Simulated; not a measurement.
# I(V) of Al(100) + 1 ML H (top) / vacuum / Al(100)

Aim: the current through Al(100) + 1 ML H (top) / vacuum / Al(100) against voltage, with the density solved under bias.

Method: plane-wave DFT, PBE, PAW files; relaxation of a short slab with its outermost layers held, in the first sound run; inputs show where later runs differ.

**1. Starting point**

The cell holds 9 atoms: 8 Al and 1 H. Its edges and angles: a = 2.862 Å, b = 2.862 Å, c = 32.975 Å, α = 90.0°, β = 90.0°, γ = 90.0°. It derives from Al. Vacuum lies along c.

**2. Relaxation of a short slab**

The distances at the junction aren't known in advance. A short slab of four layers a side finds them cheaply; its lowest layers are held, and so are the top ones, which fixes the distance between the electrodes.

input.yaml reads:

```yaml
crystal:
  lattice:
    - [2.862347037, 0.0, 0.0]
    - [0.0, 2.862347037, 0.0]
    - [0.0, 0.0, 32.9750835185]
  atoms:
    - { symbol: Al, position: [0.5, 0.5, 0.1819555664] }
    - { symbol: Al, position: [0.0, 0.0, 0.2433347893] }
    - { symbol: Al, position: [0.5, 0.5, 0.3047140122] }
    - { symbol: Al, position: [0.0, 0.0, 0.366093235] }
    - { symbol: H, position: [0.0, 0.0, 0.4216252708] }
    - { symbol: Al, position: [0.0, 0.0, 0.5429289818] }
    - { symbol: Al, position: [0.5, 0.5, 0.6043082046] }
    - { symbol: Al, position: [0.0, 0.0, 0.6656874275] }
    - { symbol: Al, position: [0.5, 0.5, 0.7270666503] }
kpoints:
  mp_grid: { grid: [9, 9, 1] }
hamiltonian:
  xc: pbe
scf:
  occupations: { method: fermi_dirac, width: 0.1 }
relax:
  f_tol: 0.03
  max_steps: 80
  constraints: [{ sites: [0, 1, 8, 7] }]
output:
  write_potential: true
  write_density: true
  volumetric_format: npy
```

Launch:

```
$ dft run input.yaml --threads 8 --pin off --max-ram 14336MiB --backend cpu --events-out ev --progress --plain --runs-dir out
```

Numbers of over 12 decimals in the logs are rounded to 6 here.

What it wrote:

```text
Engine: dft, x86_64-unknown-linux-gnu
Pseudopotentials: kind: paw
Pseudopotential: Al, paw, valence charge 3, recommended cutoff 420 eV (normal), Al.paw
Pseudopotential: H, paw, valence charge 1, recommended cutoff 420 eV (normal), H.paw
Functional definition: PBE
  parameter kappa = 0.804
  parameter beta = 0.066725
  exchange = pbe_x(kappa = kappa, mu = beta*pi^2/3)
  correlation = pbe_c(beta = beta)
Crystal: 9 atoms, lattice volume = 270.166 Å³
Basis set: ecut = 420 eV, 5283 PW (Γ), exchange–correlation on 40×40×450 points (8 copies of the dense FFT grid, shifted against one another)
Bands: 22, of which v1, the nominal top of the filled ones, is band 13 counted from 1 (12 counted from 0)
Symmetry: 8 space group operations
Space group: P4mm (ITA 99), of the structure as read, at distance tolerance 6.5e-5 Å
k-points: 15 of 81
Non-local potential: Al, projectors of the file, l = 0: 2, l = 1: 2, l = 2: 1
Non-local potential: H, projectors of the file, l = 0: 2, l = 1: 1
PAW form: soft (Blöchl's): semilocal exchange-correlation on the pseudo side does not see the compensation charge
PAW one-centre angular grid: Al, 110 points (default); XC on 64 Gauss nodes
PAW one-centre angular grid: H, 110 points (default); XC on 64 Gauss nodes
Initial density: superposition of atomic densities (neutral atoms: chi_scale 0, normalization atom), corrected by the library's trained network
Initial wavefunctions: pseudopotential atomic-orbital guess
Functional: x = pbe(κ = 0.804, μ = 0.219515), c = pbe(β = 0.066725)
SCF iter   1: F=—  HF=-4313.870687 eV  |F-HF|=—  |Δ(HF+E_count)|=         —  Δρ=8.89e-3  dr2=3.66e1  ethr=1.77e-3  ⟨swp⟩=8.5  Hψ=2297  notcnv=0
preconditioner: auto → LDOS  [metal: Δε(μ)=0.041 eV  Ē_g=6.596 eV  σ=0.100 eV  W_gap=0.10  n_scr=18 (ndim 8)  ℏωp=11.3 eV  f_vac=0.320  D(μ)=3.55/eV (n_scr^D=16)  β→1.0]
SCF iter   2: F=—  HF=-4313.480675 eV  |F-HF|=—  |Δ(HF+E_count)|=   3.90e-1  Δρ=3.16e-3  dr2=2.17e0  ethr=1.77e-3  ⟨swp⟩=2.9  Hψ=519  notcnv=0  defer=7
SCF iter   3: F=—  HF=-4313.452204 eV  |F-HF|=—  |Δ(HF+E_count)|=   2.85e-2  Δρ=7.80e-4  dr2=1.03e-1  ethr=1.77e-3  ⟨swp⟩=1.3  Hψ=455  notcnv=0  defer=7
SCF iter   4: F=—  HF=-4313.451250 eV  |F-HF|=—  |Δ(HF+E_count)|=   9.54e-4  Δρ=2.18e-4  dr2=3.54e-3  ethr=4.13e-4  ⟨swp⟩=1.3  Hψ=332  notcnv=0  defer=8
SCF iter   5: F=—  HF=-4313.451669 eV  |F-HF|=—  |Δ(HF+E_count)|=   4.19e-4  Δρ=4.80e-5  dr2=9.73e-5  ethr=1.42e-5  ⟨swp⟩=1.2  Hψ=347  notcnv=0  defer=8
SCF iter   6: F=-4313.451668 eV  HF=-4313.451669 eV  |F-HF|=9.75e-7  |Δ(HF+E_count)|=   4.10e-7  Δρ=1.16e-5  dr2=1.45e-6  ethr=9.00e-8  ⟨swp⟩=12.6  Hψ=2982  notcnv=0
SCF 1 converged in 6 iterations: F = -4313.451668 eV  dr2 = 1.45e-6
  greatest PAW one-centre occupation: 0.475 electrons in one spin orbital (limit 2), on the Al atom at site 5 (counted from 0), in its partial waves of l = 0
relax step   1: F+E_penalty+E_count = -4313.45166787 eV  Δ(F+E_penalty+E_count) = +0.000e0 eV  max|allowed force component| = 1.670e0 eV/Å  Δτ_max = 0.0000 Å  (6 SCF iters, dr2 threshold 2.25e-5 eV, accepted)
Initial density: handed on by an earlier stage of this run
Initial wavefunctions: those handed on with the density
iter 1 solved again at ethr=9.19e-4 eV; its pass at ethr=3.10e-3 eV (dr2=2.30e-1 eV) is discarded
SCF iter   1: F=—  HF=-4313.734830 eV  |F-HF|=—  |Δ(HF+E_count)|=         —  Δρ=6.15e-3  dr2=2.42e-1  ethr=9.19e-4  ⟨swp⟩=1.1  Hψ=1598  notcnv=0  defer=9
preconditioner: auto → LDOS  [metal: Δε(μ)=0.071 eV  Ē_g=6.650 eV  σ=0.100 eV  W_gap=0.17  n_scr=18 (ndim 8)  ℏωp=11.3 eV  f_vac=0.322  D(μ)=4.60/eV (n_scr^D=18)  β→1.0]
SCF iter   2: F=—  HF=-4313.703155 eV  |F-HF|=—  |Δ(HF+E_count)|=   3.17e-2  Δρ=1.08e-3  dr2=1.06e-2  ethr=9.19e-4  ⟨swp⟩=2.1  Hψ=559  notcnv=0  defer=9
SCF iter   3: F=—  HF=-4313.702143 eV  |F-HF|=—  |Δ(HF+E_count)|=   1.01e-3  Δρ=2.84e-4  dr2=1.90e-3  ethr=4.22e-5  ⟨swp⟩=2.0  Hψ=513  notcnv=0  defer=9
SCF iter   4: F=—  HF=-4313.702094 eV  |F-HF|=—  |Δ(HF+E_count)|=   4.89e-5  Δρ=8.62e-5  dr2=1.56e-4  ethr=7.60e-6  ⟨swp⟩=1.6  Hψ=397  notcnv=0  defer=9
SCF iter   5: F=-4313.702075 eV  HF=-4313.702080 eV  |F-HF|=5.22e-6  |Δ(HF+E_count)|=   1.40e-5  Δρ=1.91e-5  dr2=6.54e-6  ethr=4.00e-7  ⟨swp⟩=11.2  Hψ=2768  notcnv=0
SCF 2 converged in 5 iterations: F = -4313.702075 eV  dr2 = 6.54e-6
  greatest PAW one-centre occupation: 0.476 electrons in one spin orbital (limit 2), on the Al atom at site 5 (counted from 0), in its partial waves of l = 0
relax step   2: F+E_penalty+E_count = -4313.70207479 eV  Δ(F+E_penalty+E_count) = -2.504e-1 eV  max|allowed force component| = 5.519e-1 eV/Å  Δτ_max = 0.1974 Å  (5 SCF iters, dr2 threshold 1.00e-4 eV, accepted)
SCF iter   1: F=—  HF=-4313.820157 eV  |F-HF|=—  |Δ(HF+E_count)|=         —  Δρ=7.60e-3  dr2=2.46e0  ethr=3.10e-3  ⟨swp⟩=3.9  Hψ=1374  notcnv=0  defer=4
preconditioner: auto → LDOS  [metal: Δε(μ)=0.044 eV  Ē_g=6.668 eV  σ=0.100 eV  W_gap=0.11  n_scr=18 (ndim 8)  ℏωp=11.3 eV  f_vac=0.330  D(μ)=3.55/eV (n_scr^D=16)  β→1.0]
SCF iter   2: F=—  HF=-4313.757332 eV  |F-HF|=—  |Δ(HF+E_count)|=   6.28e-2  Δρ=1.34e-3  dr2=1.15e-1  ethr=3.10e-3  ⟨swp⟩=1.3  Hψ=457  notcnv=0  defer=9
SCF iter   3: F=—  HF=-4313.753744 eV  |F-HF|=—  |Δ(HF+E_count)|=   3.59e-3  Δρ=3.18e-4  dr2=4.38e-3  ethr=4.59e-4  ⟨swp⟩=1.6  Hψ=364  notcnv=0  defer=10
SCF iter   4: F=—  HF=-4313.753991 eV  |F-HF|=—  |Δ(HF+E_count)|=   2.47e-4  Δρ=8.02e-5  dr2=2.28e-4  ethr=1.75e-5  ⟨swp⟩=1.3  Hψ=350  notcnv=0  defer=10
SCF iter   5: F=-4313.754012 eV  HF=-4313.754019 eV  |F-HF|=6.48e-6  |Δ(HF+E_count)|=   2.77e-5  Δρ=2.20e-5  dr2=8.07e-6  ethr=7.61e-8  ⟨swp⟩=11.2  Hψ=2822  notcnv=0
SCF 3 converged in 5 iterations: F = -4313.754012 eV  dr2 = 8.07e-6
relax step   3: F+E_penalty+E_count = -4313.75401209 eV  Δ(F+E_penalty+E_count) = -5.194e-2 eV  max|allowed force component| = 1.371e-1 eV/Å  Δτ_max = 0.1929 Å  (5 SCF iters, dr2 threshold 1.90e-5 eV, accepted)
[...]
relax step   4: F+E_penalty+E_count = -4313.75709521 eV  Δ(F+E_penalty+E_count) = -3.083e-3 eV  max|allowed force component| = 1.395e-1 eV/Å  Δτ_max = 0.1556 Å  (6 SCF iters, dr2 threshold 1.18e-6 eV, accepted)
[...]
relax step   5: F+E_penalty+E_count = -4313.76175320 eV  Δ(F+E_penalty+E_count) = -4.658e-3 eV  max|allowed force component| = 1.118e-2 eV/Å  Δτ_max = 0.0647 Å  (5 SCF iters, dr2 threshold 1.22e-6 eV, accepted)
iter 1 solved again at ethr=1.89e-9 eV; its pass at ethr=3.10e-3 eV (dr2=4.72e-7 eV) is discarded
SCF iter   1: F=—  HF=-4313.761332 eV  |F-HF|=—  |Δ(HF+E_count)|=         —  Δρ=5.62e-6  dr2=4.71e-7  ethr=1.89e-9  ⟨swp⟩=1.0  Hψ=1020  notcnv=0  defer=12
preconditioner: auto → LDOS  [metal: Δε(μ)=0.109 eV  Ē_g=6.644 eV  σ=0.100 eV  W_gap=0.26  n_scr=18 (ndim 8)  ℏωp=11.3 eV  f_vac=0.325  D(μ)=3.36/eV (n_scr^D=14)  β→1.0]
SCF iter   2: F=—  HF=-4313.761754 eV  |F-HF|=—  |Δ(HF+E_count)|=   4.22e-4  Δρ=3.43e-6  dr2=1.70e-7  ethr=1.89e-9  ⟨swp⟩=2.0  Hψ=509  notcnv=0  defer=12
SCF iter   3: F=-4313.761754 eV  HF=-4313.761754 eV  |F-HF|=4.89e-9  |Δ(HF+E_count)|=   1.75e-9  Δρ=1.13e-6  dr2=1.11e-8  ethr=4.00e-10  ⟨swp⟩=9.2  Hψ=1927  notcnv=0
SCF 6 converged in 3 iterations: F = -4313.761754 eV  dr2 = 1.11e-8
relax step   6: F+E_penalty+E_count = -4313.76175353 eV  Δ(F+E_penalty+E_count) = -3.233e-7 eV  max|allowed force component| = 1.121e-2 eV/Å  Δτ_max = 0.0000 Å  (3 SCF iters, accepted)
NSCF: frozen V_eff on 15 k-points
the band table was solved once a step of the walk had ended and its energy, with any forces and stress, was formed, with the checks that follow a solve (2612 applications of the Hamiltonian). They found nothing against the state; the energy, forces and stress were not computed again (output.eigenvalues in the input reference)
WARN: The output density's exchange-correlation potential varies sharply where the density is thin. Do not read a vacuum level from v_tot or v_xc, or from such a field of the output density. On a cell that repeats whose density bears no net charge and no dipole along the vacuum's axis use v_es (v_loc + v_h of the components); under efield.dipole_correction with no amplitude use v_es + v_field, which holds any externa [...]
SCF converged after 3 iterations
Free energy (F): -4313.761754 eV
Harris-Foulkes:  -4313.761754 eV  (|F-HF|=4.89e-9)
Internal energy: -4313.650163 eV  (E = F + TS)
E sigma→0 (E₀):  -4313.705958 eV
Entropy (-TS):   -0.111591 eV (-12.399 meV/atom)
Fermi energy:    1.783291 eV
--- Per-component energies (eV) ---
  E_band       = -58.413372
  E_kinetic    = 186.358579
  E_local      = -4762.700964  (includes V_loc(G=0)·N_el)
  E_nonlocal   = 85.137234
  E_hartree    = 2349.117936
  E_xc         = -321.248487
  E_vxc        = -235.682864  (∫ρ·V_xc dr)
  E_paw        = -3738.993290  (= ΣΔE_a)
  E_vpaw       = -29.762884  (= ΣTr[D̂ρ^β])
  E_aug_tail   = -0.001158  (compensation charges beyond the density's cutoff)
  E_ewald      = 1888.679987
  E_smearing   = -0.111591  (= −TS)
  E_closure    = -0.000000  (closes the sum)
  Σ components = -4313.761754   (vs F -4313.761754, Δ=0.00e0)
--- Forces (eV/Å), atoms counted from 1 ---
  atom   1  Al     0.00000000     0.00000000     0.03033140
  atom   2  Al    -0.00000000     0.00000000    -0.01816556
  atom   3  Al     0.00000000    -0.00000000     0.00173072
  atom   4  Al     0.00000000     0.00000000     0.00469667
  atom   5  H     -0.00000000    -0.00000000    -0.00097268
  atom   6  Al     0.00000000    -0.00000000     0.01120901
  atom   7  Al    -0.00000000    -0.00000000    -0.00073751
  atom   8  Al    -0.00000000    -0.00000000    -0.27724854
  atom   9  Al     0.00000000    -0.00000000     0.24913160
  max |Σ_I F_I| component: 2.49e-5 eV/Å
--- Band table (eV; the first three rows and the last of 15) ---
  k-point 0: bands = [... 9 lower, -0.3137, 2.2816, 3.0103, 4.9237, 5.4432, 6.0738, 6.9198, 7.2332, ... 5 higher]
  k-point 1: bands = [... 9 lower, -0.1068, 2.4474, 3.2045, 4.4732, 4.9019, 5.1121, 5.5885, 5.8056, ... 5 higher]
  k-point 2: bands = [... 9 lower, 0.5097, 1.4098, 1.8797, 2.7515, 2.9807, 3.1186, 3.8235, 5.0751, ... 5 higher]
  k-point 14: bands = [... 9 lower, 0.7148, 0.9961, 1.4702, 1.5120, 1.9643, 2.1187, 2.2673, 2.3953, ... 5 higher]
--- Relaxed structure (6 steps of the walk, 6 accepted, 0 SCFs on fresh bases) ---
  F+E_penalty+E_count = -4313.76175353 eV   max|allowed force component| = 1.121e-2 eV/Å
  atoms:
    - { symbol: Al, position: [0.500000, 0.500000, 0.1819555664] }
    - { symbol: Al, position: [0.0, 0.0, 0.2433347893] }
    - { symbol: Al, position: [0.500000, 0.500000, 0.303941] }
    - { symbol: Al, position: [-1.3950108359495082e-17, 0.0, 0.359861] }
    - { symbol: H, position: [-2.9727909158658834e-17, 0.0, 0.408344] }
    - { symbol: Al, position: [-1.8228873405551862e-17, 0, 0.534785] }
    - { symbol: Al, position: [0.500000, 0.500000, 0.598886] }
    - { symbol: Al, position: [0.0, 0.0, 0.6656874275] }
    - { symbol: Al, position: [0.500000, 0.500000, 0.7270666503] }
```

Elapsed: 23 s, on 8 threads of AMD EPYC 7571, shared host; peak memory 0.7 GiB; 2.5 min of CPU time.

Relaxation path:

| step | energy less that of the first step (eV) | largest force component (eV/Å) |
| --- | --- | --- |
| 1 | 0.0000 | 1.6703 |
| 2 | -0.2504 | 0.5519 |
| 3 | -0.3023 | 0.1371 |
| 4 | -0.3054 | 0.1395 |
| 5 | -0.3101 | 0.0112 |
| 6 | -0.3101 | 0.0112 |

The run keeps the 8 symmetry operations that it works with, so distortions that break them were not tested.

The atoms that moved most (Å):

| atom | dx | dy | dz | length |
| --- | --- | --- | --- | --- |
| H5 | 0.000 | 0.000 | -0.438 | 0.438 |
| Al6 | 0.000 | 0.000 | -0.269 | 0.269 |
| Al4 | 0.000 | 0.000 | -0.206 | 0.206 |
| Al7 | 0.000 | 0.000 | -0.179 | 0.179 |
| Al3 | 0.000 | 0.000 | -0.025 | 0.025 |

This step gave:

```
free energy             : -4313.7618 eV
energy at zero smearing : -4313.7060 eV
Fermi energy            : 1.783 eV
```

The largest force component on a free atom ends at 0.011 eV/Å, under the tolerance of 0.03, after 6 steps.

[end of part 1 of 2]

[Logs are printed without paths, hosts, clocks, repeated set-up lines and the standing remarks that a program may print on its own settings, such as how far it seeks lower states.]

[Hosts, paths, dates, database ids (printed as entryN), source tags and the programs' standing remarks are cut or masked in the printed files.]
